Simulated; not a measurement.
# La on Cu(100): change of the work function

How does one ordered layer of La (hollow site) change the work function of Cu(100), and what dipole does each adsorbate carry?

Calculated with an electronic-structure code; plane-wave DFT, PBE, built-in PAW, in the first sound run; inputs show where later runs differ.

### Step 1. Set-up

The cell holds 4 atoms: 4 Cu. Cell: a = 2.553 Å, b = 2.553 Å, c = 23.415 Å, α = 90.0°, β = 90.0°, γ = 90.0°. Vacuum lies along c.

### Step 2. The clean slab

The bare slab comes first, as the zero from which every change is counted. The two lowest layers are held at bulk places and the upper ones relax. The dipole correction removes the false field that a one-sided slab makes across the periodic vacuum, so each face gets a flat vacuum level of its own.

Input file input.yaml:

```yaml
crystal:
  lattice:
    - [2.5526554801, 0.0, 0.0]
    - [0.0, 2.5526554801, 0.0]
    - [0.0, 0.0, 23.415]
  atoms:
    - { symbol: Cu, position: [0.5, 0.5, 0.3843689942] }
    - { symbol: Cu, position: [0.0, 0.0, 0.4614563314] }
    - { symbol: Cu, position: [0.5, 0.5, 0.5385436686] }
    - { symbol: Cu, position: [0.0, 0.0, 0.6156310058] }
kpoints:
  mp_grid: { grid: [12, 12, 1] }
hamiltonian:
  xc: pbe
scf:
  occupations: { method: fermi_dirac, width: 0.1 }
  convergence: { dr2_threshold: 1.0e-08 }
efield:
  axis: 3
  dipole_correction: true
  ramp_position: 0.97
  ramp_width: 0.06
relax:
  f_tol: 0.02
  max_steps: 60
  constraints: [{ sites: [0, 1] }]
output:
  write_potential: true
  write_density: true
  volumetric_format: npy
```

The run is started by

```bash
dft run input.yaml --threads 4 --pin off --max-ram 6144MiB --backend cpu --events-out ev --progress --plain --runs-dir out
```

Numbers of over 12 decimals in the logs are rounded to 6 here.

What it wrote:

```text
Engine: dft, aarch64-unknown-linux-gnu
Pseudopotentials: kind: paw
Pseudopotential: Cu, paw, valence charge 19, recommended cutoff 420 eV (normal), Cu.paw
Functional definition: PBE
  parameter kappa = 0.804
  parameter beta = 0.066725
  exchange = pbe_x(kappa = kappa, mu = beta*pi^2/3)
  correlation = pbe_c(beta = beta)
Crystal: 4 atoms, lattice volume = 152.573 Å³
Basis set: ecut = 420 eV, 3011 PW (Γ), exchange–correlation on 36×36×320 points (8 copies of the dense FFT grid, shifted against one another)
Bands: 46, of which v1, the nominal top of the filled ones, is band 38 counted from 1 (37 counted from 0)
Symmetry: 8 space group operations
k-points: 28 of 144
Non-local potential: Cu, projectors of the file, l = 0: 3, l = 1: 2, l = 2: 3, l = 3: 1
PAW form: soft (Blöchl's): semilocal exchange-correlation on the pseudo side does not see the compensation charge
PAW one-centre angular grid: Cu, 590 points (default); XC on 64 Gauss nodes
Initial density: superposition of atomic densities (neutral atoms: chi_scale 0, normalization atom), corrected by the library's trained network
Initial wavefunctions: pseudopotential atomic-orbital guess
Functional: x = pbe(κ = 0.804, μ = 0.219515), c = pbe(β = 0.066725)
SCF iter   1: F=—  HF=-26499.487320 eV  |F-HF|=—  |Δ(HF+E_count)|=         —  Δρ=1.44e-3  dr2=1.11e-2  ethr=1.77e-3  p=-0.000 e·Å  D=-7.17e-15 V/Å  ΔV_dip=0.00 eV  dr2_dipole=9.36e-9  V_vac-E_F(+/−)=4.49/4.49 eV  ⟨swp⟩=8.7  Hψ=5648  notcnv=0  defer=4
efield: sawtooth ramp at fractional position 0.9700 (set: `efield.ramp_position`, or a place that a band, a saddle search or an elastic batch's reference lends), width 0.0600; the density the first Hamiltonian is built on has a dipole p = -0.000 e·Å; the dipole correction subtracts the counter field D = -7.17e-15 V/Å, which shifts the + side's vacuum level by +0.00 eV against the − side's; the planar-averaged density in the ramp window peaks in size at 3.2e-5 e/Å³
preconditioner: auto → LDOS  [metal: Δε(μ)=0.060 eV  Ē_g=8.062 eV  σ=0.100 eV  W_gap=0.15  n_scr=18 (ndim 8)  ℏωp=19.9 eV  f_vac=0.639  D(μ)=1.29/eV (n_scr^D=8)  β→1.0]
SCF iter   2: F=—  HF=-26499.492238 eV  |F-HF|=—  |Δ(HF+E_count)|=   4.92e-3  Δρ=1.83e-3  dr2=4.23e-3  ethr=1.46e-5  p=-0.000 e·Å  D=-6.15e-6 V/Å  ΔV_dip=0.00 eV  dr2_dipole=9.00e-8  V_vac-E_F(+/−)=4.58/4.58 eV  ⟨swp⟩=2.9  Hψ=2867  notcnv=0  defer=39
SCF iter   3: F=—  HF=-26499.491942 eV  |F-HF|=—  |Δ(HF+E_count)|=   2.96e-4  Δρ=1.46e-3  dr2=1.64e-3  ethr=5.57e-6  p=-0.000 e·Å  D=-3.99e-5 V/Å  ΔV_dip=0.00 eV  dr2_dipole=2.09e-7  V_vac-E_F(+/−)=4.57/4.57 eV  ⟨swp⟩=2.5  Hψ=2210  notcnv=0  defer=39
SCF iter   4: F=—  HF=-26499.491516 eV  |F-HF|=—  |Δ(HF+E_count)|=   4.26e-4  Δρ=1.91e-4  dr2=1.24e-4  ethr=2.16e-6  p=0.000 e·Å  D=2.29e-5 V/Å  ΔV_dip=-0.00 eV  dr2_dipole=3.77e-9  V_vac-E_F(+/−)=4.57/4.57 eV  ⟨swp⟩=2.0  Hψ=1832  notcnv=0  defer=39
SCF iter   5: F=—  HF=-26499.491529 eV  |F-HF|=—  |Δ(HF+E_count)|=   1.21e-5  Δρ=1.10e-4  dr2=2.44e-5  ethr=1.63e-7  p=-0.000 e·Å  D=-1.13e-5 V/Å  ΔV_dip=0.00 eV  dr2_dipole=1.50e-9  V_vac-E_F(+/−)=4.58/4.58 eV  ⟨swp⟩=2.1  Hψ=1761  notcnv=0  defer=39
SCF iter   6: F=—  HF=-26499.491521 eV  |F-HF|=—  |Δ(HF+E_count)|=   7.22e-6  Δρ=1.05e-4  dr2=1.04e-5  ethr=3.21e-8  p=0.000 e·Å  D=2.18e-5 V/Å  ΔV_dip=-0.00 eV  dr2_dipole=1.21e-8  V_vac-E_F(+/−)=4.58/4.58 eV  ⟨swp⟩=2.0  Hψ=1843  notcnv=0  defer=39
SCF iter   7: F=—  HF=-26499.491516 eV  |F-HF|=—  |Δ(HF+E_count)|=   4.87e-6  Δρ=2.78e-5  dr2=8.10e-7  ethr=1.37e-8  p=0.000 e·Å  D=4.93e-6 V/Å  ΔV_dip=-0.00 eV  dr2_dipole=2.35e-11  V_vac-E_F(+/−)=4.58/4.58 eV  ⟨swp⟩=2.1  Hψ=1738  notcnv=0  defer=39
SCF iter   8: F=—  HF=-26499.491526 eV  |F-HF|=—  |Δ(HF+E_count)|=   9.89e-6  Δρ=2.02e-5  dr2=4.10e-7  ethr=1.07e-9  p=0.000 e·Å  D=3.52e-6 V/Å  ΔV_dip=-0.00 eV  dr2_dipole=2.39e-9  V_vac-E_F(+/−)=4.58/4.58 eV  ⟨swp⟩=2.0  Hψ=1851  notcnv=0  defer=39
SCF iter   9: F=—  HF=-26499.491526 eV  |F-HF|=—  |Δ(HF+E_count)|=   1.27e-7  Δρ=8.57e-6  dr2=8.09e-8  ethr=5.39e-10  p=0.000 e·Å  D=5.31e-7 V/Å  ΔV_dip=-0.00 eV  dr2_dipole=3.70e-10  V_vac-E_F(+/−)=4.58/4.58 eV  ⟨swp⟩=2.0  Hψ=1812  notcnv=0  defer=39
SCF iter  10: F=-26499.491526 eV  HF=-26499.491526 eV  |F-HF|=5.54e-8  |Δ(HF+E_count)|=   3.77e-8  Δρ=1.16e-6  dr2=1.63e-9  ethr=1.32e-11  p=0.000 e·Å  D=2.44e-7 V/Å  ΔV_dip=-0.00 eV  dr2_dipole=7.46e-12  V_vac-E_F(+/−)=4.58/4.58 eV  ⟨swp⟩=8.1  Hψ=9221  notcnv=0
SCF 1 converged in 10 iterations: F = -26499.491526 eV  dr2 = 1.63e-9
  greatest PAW one-centre occupation: 1.000 electrons in one spin orbital (limit 2), on the Cu atom at site 3 (counted from 0), in its partial waves of l = 0
relax step   1: F+E_penalty+E_count = -26499.49152650 eV  Δ(F+E_penalty+E_count) = +0.000e0 eV  max|allowed force component| = 2.181e-1 eV/Å  Δτ_max = 0.0000 Å  (10 SCF iters, accepted)
Initial density: handed on by an earlier stage of this run
Initial wavefunctions: those handed on with the density
iter 1 solved again at ethr=4.94e-7 eV; its pass at ethr=3.10e-3 eV (dr2=3.76e-4 eV) is discarded
SCF iter   1: F=—  HF=-26499.493638 eV  |F-HF|=—  |Δ(HF+E_count)|=         —  Δρ=7.18e-4  dr2=3.81e-4  ethr=4.94e-7  p=0.000 e·Å  D=6.52e-7 V/Å  ΔV_dip=-0.00 eV  dr2_dipole=5.33e-7  V_vac-E_F(+/−)=4.58/4.58 eV  ⟨swp⟩=2.8  Hψ=4247  notcnv=0  defer=52
efield: sawtooth ramp at fractional position 0.9700 (set: `efield.ramp_position`, or a place that a band, a saddle search or an elastic batch's reference lends), width 0.0600; the density the first Hamiltonian is built on has a dipole p = 0.000 e·Å; the dipole correction subtracts the counter field D = 6.52e-7 V/Å, which shifts the + side's vacuum level by -0.00 eV against the − side's; the planar-averaged density in the ramp window peaks in size at 2.3e-5 e/Å³
preconditioner: auto → LDOS  [metal: Δε(μ)=0.090 eV  Ē_g=8.129 eV  σ=0.100 eV  W_gap=0.22  n_scr=18 (ndim 8)  ℏωp=19.9 eV  f_vac=0.638  D(μ)=1.28/eV (n_scr^D=8)  β→1.0]
SCF iter   2: F=—  HF=-26499.493457 eV  |F-HF|=—  |Δ(HF+E_count)|=   1.81e-4  Δρ=1.93e-4  dr2=8.92e-5  ethr=4.94e-7  p=0.000 e·Å  D=2.69e-4 V/Å  ΔV_dip=-0.01 eV  dr2_dipole=1.27e-5  V_vac-E_F(+/−)=4.58/4.58 eV  ⟨swp⟩=2.1  Hψ=2198  notcnv=0  defer=52
SCF iter   3: F=—  HF=-26499.493455 eV  |F-HF|=—  |Δ(HF+E_count)|=   2.54e-6  Δρ=1.84e-4  dr2=3.53e-5  ethr=1.17e-7  p=0.000 e·Å  D=1.03e-4 V/Å  ΔV_dip=-0.00 eV  dr2_dipole=5.88e-7  V_vac-E_F(+/−)=4.58/4.58 eV  ⟨swp⟩=2.0  Hψ=1859  notcnv=0  defer=52
SCF iter   4: F=—  HF=-26499.493464 eV  |F-HF|=—  |Δ(HF+E_count)|=   9.09e-6  Δρ=9.12e-5  dr2=8.65e-6  ethr=4.64e-8  p=0.000 e·Å  D=1.63e-4 V/Å  ΔV_dip=-0.00 eV  dr2_dipole=1.04e-7  V_vac-E_F(+/−)=4.58/4.58 eV  ⟨swp⟩=2.0  Hψ=1849  notcnv=0  defer=52
SCF iter   5: F=—  HF=-26499.493458 eV  |F-HF|=—  |Δ(HF+E_count)|=   5.47e-6  Δρ=2.20e-5  dr2=5.03e-7  ethr=1.14e-8  p=0.000 e·Å  D=1.56e-4 V/Å  ΔV_dip=-0.00 eV  dr2_dipole=1.16e-8  V_vac-E_F(+/−)=4.58/4.58 eV  ⟨swp⟩=2.0  Hψ=1786  notcnv=0  defer=52
SCF iter   6: F=—  HF=-26499.493458 eV  |F-HF|=—  |Δ(HF+E_count)|=   2.31e-7  Δρ=1.23e-5  dr2=1.50e-7  ethr=6.61e-10  p=0.000 e·Å  D=1.63e-4 V/Å  ΔV_dip=-0.00 eV  dr2_dipole=2.72e-9  V_vac-E_F(+/−)=4.58/4.58 eV  ⟨swp⟩=2.0  Hψ=1850  notcnv=0  defer=52
SCF iter   7: F=-26499.493458 eV  HF=-26499.493458 eV  |F-HF|=7.54e-9  |Δ(HF+E_count)|=   8.22e-8  Δρ=2.24e-6  dr2=5.35e-9  ethr=1.32e-11  p=0.000 e·Å  D=1.65e-4 V/Å  ΔV_dip=-0.00 eV  dr2_dipole=5.96e-12  V_vac-E_F(+/−)=4.58/4.58 eV  ⟨swp⟩=8.1  Hψ=9419  notcnv=0
SCF 2 converged in 7 iterations: F = -26499.493458 eV  dr2 = 5.35e-9
  greatest PAW one-centre occupation: 1.000 electrons in one spin orbital (limit 2), on the Cu atom at site 0 (counted from 0), in its partial waves of l = 0
relax step   2: F+E_penalty+E_count = -26499.49345845 eV  Δ(F+E_penalty+E_count) = -1.932e-3 eV  max|allowed force component| = 1.395e-1 eV/Å  Δτ_max = 0.0117 Å  (7 SCF iters, accepted)
SCF iter   1: F=—  HF=-26499.495286 eV  |F-HF|=—  |Δ(HF+E_count)|=         —  Δρ=1.19e-3  dr2=9.92e-4  ethr=1.36e-5  p=0.000 e·Å  D=1.65e-4 V/Å  ΔV_dip=-0.00 eV  dr2_dipole=3.18e-9  V_vac-E_F(+/−)=4.58/4.58 eV  ⟨swp⟩=3.2  Hψ=3121  notcnv=0  defer=52
efield: sawtooth ramp at fractional position 0.9700 (set: `efield.ramp_position`, or a place that a band, a saddle search or an elastic batch's reference lends), width 0.0600; the density the first Hamiltonian is built on has a dipole p = 0.000 e·Å; the dipole correction subtracts the counter field D = 1.65e-4 V/Å, which shifts the + side's vacuum level by -0.00 eV against the − side's; the planar-averaged density in the ramp window peaks in size at 2.2e-5 e/Å³
preconditioner: auto → LDOS  [metal: Δε(μ)=0.088 eV  Ē_g=8.129 eV  σ=0.100 eV  W_gap=0.21  n_scr=18 (ndim 8)  ℏωp=19.9 eV  f_vac=0.638  D(μ)=1.29/eV (n_scr^D=8)  β→1.0]
SCF iter   2: F=—  HF=-26499.494837 eV  |F-HF|=—  |Δ(HF+E_count)|=   4.49e-4  Δρ=3.85e-4  dr2=2.55e-4  ethr=1.31e-6  p=0.000 e·Å  D=5.86e-4 V/Å  ΔV_dip=-0.01 eV  dr2_dipole=3.47e-5  V_vac-E_F(+/−)=4.57/4.58 eV  ⟨swp⟩=2.0  Hψ=2546  notcnv=0  defer=52
SCF iter   3: F=—  HF=-26499.494808 eV  |F-HF|=—  |Δ(HF+E_count)|=   2.90e-5  Δρ=4.05e-4  dr2=1.71e-4  ethr=3.36e-7  p=0.000 e·Å  D=4.58e-4 V/Å  ΔV_dip=-0.01 eV  dr2_dipole=3.20e-6  V_vac-E_F(+/−)=4.57/4.58 eV  ⟨swp⟩=2.2  Hψ=2080  notcnv=0  defer=52
SCF iter   4: F=—  HF=-26499.494790 eV  |F-HF|=—  |Δ(HF+E_count)|=   1.79e-5  Δρ=6.85e-5  dr2=6.36e-6  ethr=2.25e-7  p=0.000 e·Å  D=4.56e-4 V/Å  ΔV_dip=-0.01 eV  dr2_dipole=2.50e-7  V_vac-E_F(+/−)=4.57/4.58 eV  ⟨swp⟩=2.0  Hψ=1803  notcnv=0  defer=52
SCF iter   5: F=—  HF=-26499.494796 eV  |F-HF|=—  |Δ(HF+E_count)|=   5.89e-6  Δρ=2.59e-5  dr2=9.68e-7  ethr=8.37e-9  p=0.000 e·Å  D=4.76e-4 V/Å  ΔV_dip=-0.01 eV  dr2_dipole=9.09e-8  V_vac-E_F(+/−)=4.57/4.58 eV  ⟨swp⟩=2.9  Hψ=1991  notcnv=0  defer=52
SCF iter   6: F=—  HF=-26499.494796 eV  |F-HF|=—  |Δ(HF+E_count)|=   1.95e-7  Δρ=7.50e-6  dr2=6.43e-8  ethr=1.27e-9  p=0.000 e·Å  D=4.75e-4 V/Å  ΔV_dip=-0.01 eV  dr2_dipole=4.68e-9  V_vac-E_F(+/−)=4.57/4.58 eV  ⟨swp⟩=2.0  Hψ=1717  notcnv=0  defer=52
SCF iter   7: F=—  HF=-26499.494796 eV  |F-HF|=—  |Δ(HF+E_count)|=   2.24e-7  Δρ=3.82e-6  dr2=1.47e-8  ethr=1.32e-11  p=0.000 e·Å  D=4.89e-4 V/Å  ΔV_dip=-0.01 eV  dr2_dipole=1.12e-10  V_vac-E_F(+/−)=4.57/4.58 eV  ⟨swp⟩=9.8  Hψ=9000  notcnv=0
SCF iter   8: F=—  HF=-26499.494796 eV  |F-HF|=—  |Δ(HF+E_count)|=   7.58e-8  Δρ=3.61e-6  dr2=1.52e-8  ethr=1.32e-11  p=0.000 e·Å  D=4.94e-4 V/Å  ΔV_dip=-0.01 eV  dr2_dipole=3.73e-10  V_vac-E_F(+/−)=4.57/4.58 eV  ⟨swp⟩=9.1  Hψ=8387  notcnv=0
SCF iter   9: F=-26499.494796 eV  HF=-26499.494796 eV  |F-HF|=1.35e-9  |Δ(HF+E_count)|=   1.27e-8  Δρ=1.23e-6  dr2=2.58e-9  ethr=1.32e-11  p=0.000 e·Å  D=4.96e-4 V/Å  ΔV_dip=-0.01 eV  dr2_dipole=1.02e-10  V_vac-E_F(+/−)=4.57/4.58 eV  ⟨swp⟩=6.8  Hψ=8438  notcnv=0
SCF 3 converged in 9 iterations: F = -26499.494796 eV  dr2 = 2.58e-9
relax step   3: F+E_penalty+E_count = -26499.49479638 eV  Δ(F+E_penalty+E_count) = -1.338e-3 eV  max|allowed force component| = 2.096e-3 eV/Å  Δτ_max = 0.0196 Å  (9 SCF iters, accepted)
NSCF: frozen V_eff on 28 k-points
the band table was solved once a step of the walk had ended and its energy, with any forces and stress, was formed, with the checks that follow a solve (6802 applications of the Hamiltonian). They found nothing against the state; the energy, forces and stress were not computed again (output.eigenvalues in the input reference)
WARN: The output density's exchange-correlation potential varies sharply where the density is thin. Do not read a vacuum level from v_tot or v_xc, or from such a field of the output density. On a cell that repeats whose density bears no net charge and no dipole along the vacuum's axis use v_es (v_loc + v_h of the components); under efield.dipole_correction with no amplitude use v_es + v_field, which holds any externa [...]
SCF converged after 9 iterations
Free energy (F): -26499.494796 eV
Harris-Foulkes:  -26499.494796 eV  (|F-HF|=1.35e-9)
Internal energy: -26499.450325 eV  (E = F + TS)
E sigma→0 (E₀):  -26499.472561 eV
Entropy (-TS):   -0.044472 eV (-11.118 meV/atom)
Fermi energy:    2.077824 eV
Dipole field:    D = 0.000480 V/Å  (p = 0.000405 e·Å, saw-weighted, corrected)
Work function:   Φ+ = 4.5707 eV   Φ− = 4.5819 eV
Levels:          The Fermi level and band energies are counted from a zero that moves with the ramp; work functions are not
--- Per-component energies (eV) ---
  E_band       = -2536.166477
  E_kinetic    = 1198.309528
  E_local      = -168854.315694  (includes V_loc(G=0)·N_el)
  E_nonlocal   = 1567.140430
  E_hartree    = 82915.850215
  E_xc         = -355.051919
  E_vxc        = -457.887175  (∫ρ·V_xc dr)
  E_paw        = -6658.907342  (= ΣΔE_a)
  E_vpaw       = -1821.114883  (= ΣTr[D̂ρ^β])
  E_aug_tail   = 0.001125  (compensation charges beyond the density's cutoff)
  E_efield     = 0.000000  (sawtooth field / dipole correction)
  E_vefield    = -0.000313  (∫n·V_field dr)
  E_ewald      = 63687.523332
  E_smearing   = -0.044472  (= −TS)
  E_closure    = -0.000000  (closes the sum)
  Σ components = -26499.494796   (vs F -26499.494796, Δ=0.00e0)
--- Forces (eV/Å), atoms counted from 1 ---
  atom   1  Cu    -0.00000000     0.00000000     0.10441416
  atom   2  Cu    -0.00000000     0.00000000    -0.10661276
  atom   3  Cu     0.00000000     0.00000000     0.00010983
  atom   4  Cu    -0.00000000     0.00000000     0.00209595
  max |Σ_I F_I| component: 7.18e-6 eV/Å
--- Band table (eV; the first three rows and the last of 28) ---
  k-point 0: bands = [... 34 lower, 0.3997, 0.6183, 0.6474, 0.6474, 0.6479, 1.6164, 3.1949, 6.4525, ... 4 higher]
  k-point 1: bands = [... 34 lower, 0.4671, 0.5052, 0.5494, 0.6055, 0.6780, 1.9009, 3.5303, 6.6065, ... 4 higher]
  k-point 2: bands = [... 34 lower, 0.4625, 0.4862, 0.5546, 0.6159, 0.6727, 2.5350, 4.3478, 7.0666, ... 4 higher]
  k-point 27: bands = [... 34 lower, 1.0039, 1.0231, 4.5597, 4.5597, 6.7457, 6.7457, 9.5125, 9.5174, ... 4 higher]
--- Relaxed structure (3 steps of the walk, 3 accepted, 0 SCFs on fresh bases) ---
  F+E_penalty+E_count = -26499.49479638 eV   max|allowed force component| = 2.096e-3 eV/Å
  atoms:
    - { symbol: Cu, position: [0.5, 0.5, 0.384369] }
    - { symbol: Cu, position: [0.0, 0.0, 0.461456] }
    - { symbol: Cu, position: [0.5, 0.5, 0.539882] }
    - { symbol: Cu, position: [0, 0.0, 0.615758] }
```

Run time: 15 s. Hardware: 4 threads of Arm Neoverse V2, shared host; peak memory 0.5 GiB; 58 s of CPU time.

Step by step:

```csv
step,energy less that of the first step (eV),largest force component (eV/Å)
1,0.0000,0.2181
2,-0.0019,0.1395
3,-0.0033,0.0021
```

The run keeps the 8 symmetry operations that it works with, so distortions that break them were not tested.

The atoms that moved most (Å):

```csv
atom,dx,dy,dz,length
Cu3,0.000,0.000,0.031,0.031
```

The relaxed structure:

```cif
data_structure
_symmetry_space_group_name_H-M 'P 1'
_symmetry_Int_Tables_number 1
_cell_length_a 2.5527
_cell_length_b 2.5527
_cell_length_c 23.4150
_cell_angle_alpha 90.000
_cell_angle_beta 90.000
_cell_angle_gamma 90.000
_cell_volume 152.57
loop_
_atom_site_label
_atom_site_type_symbol
_atom_site_fract_x
_atom_site_fract_y
_atom_site_fract_z
_atom_site_occupancy
Cu1 Cu 0.50000 0.50000 0.38437 1
Cu2 Cu 0.00000 0.00000 0.46146 1
Cu3 Cu 0.50000 0.50000 0.53988 1
Cu4 Cu 0.00000 0.00000 0.61576 1
```

This step gave:

* energy at zero smearing: -26499.4726 eV
* work function, upper face: 4.571 eV
* dipole along the normal: 4.05e-4 e·Å

Running mean over 1.805 Å of the planar mean; the ramp of the sawtooth is left out. Electron's electrostatic potential energy less the Fermi level against z:

```csv
z (Å),electron's electrostatic potential energy less the Fermi level (eV)
3,4.58
4,4.58
5,4.58
6,4.54
7,4.10
8,-1.44
9,-8.30
10,-8.72
11,-8.72
12,-8.55
13,-8.94
14,-8.80
15,-5.53
16,3.08
17,4.46
18,4.56
19,4.57
20,4.57
```

The relaxation took 3 steps and lowered the energy by 0.0033 eV; the largest force on the free atoms ends at 0.0021 eV/Å.

The work function of the upper face is 4.57 eV.

[end of part 1 of 4]

[Logs are printed without paths, hosts, clocks, repeated set-up lines and the standing remarks that a program may print on its own settings, such as how far it seeks lower states.]

[Hosts, paths, dates, database ids (printed as entryN), source tags and the programs' standing remarks are cut or masked in the printed files.]

[Maps of the electrostatic potential energy from the program leave out the sawtooth potential of an applied field or a dipole correction, so their vacuum need not be flat; planar profiles and work functions include it.]
